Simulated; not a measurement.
Entries from a set of simulations; values are calculated unless marked as measured.

```json
{"subject": "Sn4B2CN: relaxing a made-up structure", "lattice_ang": [[3.4084, 0.0, 0.0], [-1.7042, 2.9518, -0.0], [0.0, -0.0, 11.977]], "atoms": [["Sn", 0.6667, 0.3333, 0.1164], ["Sn", 0.3333, 0.6667, 0.8836], ["Sn", 0.3333, 0.6667, 0.6224], ["Sn", 0.6667, 0.3333, 0.3776], ["N", 0.0, 0.0, 0.5], ["C", 0.0, 0.0, 1.0], ["B", 0.3333, 0.6667, 0.2515], ["B", 0.6667, 0.3333, 0.7485]], "method": "DFT, PBE, plane-wave PAW, files of the set soft_1, scalar-relativistic, no spin, cell and ions relaxed at zero pressure; PAW set soft_1 (and 1 further level or step)", "program": "unnamed code", "settings_of_one_run": "cutoff 420 eV, 10×10×2 k-mesh, Fermi-Dirac occupations, smearing width 0.05 eV, PAW set soft 1", "cost": "2 runs, 36 s in all on 4 threads of Intel Xeon Platinum 8559C (Emerald Rapids), shared host (the runs of this entry)", "notes": "This run has no spin polarisation although its electron count is odd. Bands cross the Fermi level, so it is a metal or semimetal at this level. The electron count is odd, which forces that without spin polarisation or a larger cell.", "results": {"space_group_relaxed": "P-3m1", "conventional_cell": "a = 3.408, b = 3.408, c = 11.977 Å; α = 90.0°, β = 90.0°, γ = 120.0°", "volume_per_atom": "15.06 Å³ (guess 15.77)"}}
```

[Logs are printed without paths, hosts, clocks, repeated set-up lines and the standing remarks that a program may print on its own settings, such as how far it seeks lower states.]

[Hosts, paths, dates, database ids (printed as entryN), source tags and the programs' standing remarks are cut or masked in the printed files.]
